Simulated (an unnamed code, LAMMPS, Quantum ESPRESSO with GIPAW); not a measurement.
# B8Li6O15: 11B MQMAS, from peak positions to sites

The model is a borate glass of 29 atoms, B8Li6O15, relaxed by DFT; shifts by GIPAW (PBE, against BF3·OEt2), field gradients by PAW. The triple-quantum MAS spectrum is simulated at 20 T (273.3 MHz, spin 3/2), sheared, with both axes in ppm so that δ_F1 = δ_iso − (10/17) δ_QIS and the centre of gravity δ_F2 = δ_iso + δ_QIS.

```csv
ridge,atoms,δ_F1 (ppm),δ_F2 (ppm)
1,1,19.13,15.65
2,1,16.05,12.03
3,1,15.74,12.32
4,1,13.13,10.49
5,1,11.45,8.16
6,1,8.99,6.57
7,1,4.30,3.00
8,1,-2.49,-2.75
```

Q: What are the isotropic shift and the quadrupolar product behind each ridge?

δ_iso = (17 δ_F1 + 10 δ_F2) / 27 and δ_QIS = (17/27)(δ_F2 − δ_F1) = −25000 (P_Q/ν0)² ppm, with P_Q = |C_Q| (1 + η²/3)^½.

```csv
ridge,δ_iso (ppm),P_Q (MHz),surroundings in the model,mean bond (Å),bridge angle (°)
1,17.8,2.56,B[3],1.392,128
2,14.6,2.75,B[3],1.388,133
3,14.5,2.54,B[3],1.389,141
4,12.2,2.23,B[3],1.383,132
5,10.2,2.49,B[3],1.392,153
6,8.1,2.13,B[3],1.379,154
7,3.8,1.56,B[4],1.504,126
8,-2.6,0.71,B[4],1.494,134
```

The last columns come from the model and can't be read from the spectrum alone. By surroundings the 11B shifts are B[3]: 8.1 to 17.8; B[4]: -2.6 to 3.8 ppm. Over the 6 sites of class B[3], δ_iso falls with the mean bridging angle, by 0.27 ppm for each degree (correlation -0.85; few points, so a rough guide). The shares of structural units belong to this one small cell, cooled at 100 K/ps, and are not those of a real glass; strain and the lack of motion tend to raise C_Q of tetrahedral and modifier sites. Four-coordinate boron with a non-bridging oxygen, which this model holds, is rare in real glasses and comes from the quench potential. The cell's shape was held, which leaves principal stresses that differ by up to 7.4 GPa. The response used a single k-point, (¼, ¼, ¼). In tests on three oxide cells of about 25 atoms that left errors of 1 to 3.5 ppm on Si and Al, under 1 ppm on B, Li and H and 5 to 12 ppm on O (r.m.s., against a shifted 2×2×2 mesh); other nuclei were not tested. Spans missed by up to 10 ppm on Si and Al and by tens of ppm on O, so none are given for anions. The reference line of 11B has a scatter of 0.18 ppm.

Wall times in the study that this comes from, which may hold more runs than are used here (PBE, Li6B8O15, 29 atoms), on shared hosts:

| program | run | k-mesh | cutoff | hardware | wall time |
| --- | --- | --- | --- | --- | --- |
| unnamed code | SCF and fields at the nuclei | 2×2×2 | 420 eV | 2 threads of Intel Xeon at 2.30GHz | 8 s |

Each time is that of one step. Some steps read the files of earlier runs, which need not all be listed here.

[Logs are printed without paths, hosts, clocks, repeated set-up lines and the standing remarks that a program may print on its own settings, such as how far it seeks lower states.]

[Hosts, paths, dates, database ids (printed as entryN), source tags and the programs' standing remarks are cut or masked in the printed files.]

[Where a shifted k mesh is named, it is that of the shielding runs; field gradients and relaxations by the unnamed code can have run on the unshifted mesh.]

[This study's Quantum ESPRESSO runs used a patched development version (8.0dev).]
